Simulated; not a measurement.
Records of electronic-structure calculations.

### Gaps and forces of random alloy of the polar orthorhombic (Pca2_1) HfO2-TiO2 line, x = 0.5 (96 atoms) up the ladder of functionals

The cell holds 96 atoms: 16 Ti, 16 Hf and 64 O. Cell: a = 10.277 Å, b = 9.848 Å, c = 9.906 Å, α = 90.0°, β = 90.0°, γ = 90.0°. It derives from HfO2 (polar orthorhombic (Pca2_1) HfO2-TiO2) and TiO2, repeated 2×2×2. polar orthorhombic (Pca2_1) HfO2-TiO2: 96 atoms, 16 of 32 Hf sites given to Ti at random, cell and internal coordinates interpolated linearly between the end members (Vegard's rule); not relaxed, displaced by a Gaussian of 0.02 A. Lattice constants are starting values near those of PBE.

* method: Kohn-Sham DFT, PBE, PAW (set soft_2), plane waves (and 4 further levels or steps)
* program: unnamed code
* settings of one run: cutoff 420 eV, 1×1×1 k-mesh, fixed occupations, threads 4, repeats 1×1×1, PAW set soft 2
* cost: 5 runs, 4.7 min in all on 4 threads of AMD EPYC 9B45 (Zen 5), shared host (the runs of this entry)
* notes: One k-point samples the zone, so gaps and level spacings can miss the band edges. The geometry was built by rule, was displaced at random and isn’t relaxed at this level: its force components are 0.86 eV/Å r.m.s. The host structure and its lattice constant were typed by rule, without a check against the phase diagram. No spin–orbit coupling is included, so levels derived from the heavy atoms are approximate.
* free energy per atom: -3416.5814 eV/atom
* density: 7.695 g/cm³
* pressure: 4.404 GPa
* r.m.s. force component: 0.8559 eV/Å
* spacing of highest filled and lowest empty level: 1.987 eV
* wall time of the 5 DFT runs: 4.7 min

In order of size, the gap is 1.92 eV (LDA), 1.97 eV (PBEsol), 1.99 eV (PBE), 2.30 eV (r2SCAN) and 3.48 eV (HSE06). Among the changes of functional, dispersion, potentials or spin set against this reference, functional HSE06 moves the forces most, by 106 meV/Å r.m.s. (12 %).

[Hosts, paths, dates, database ids (printed as entryN), source tags and the programs' standing remarks are cut or masked in the printed files.]
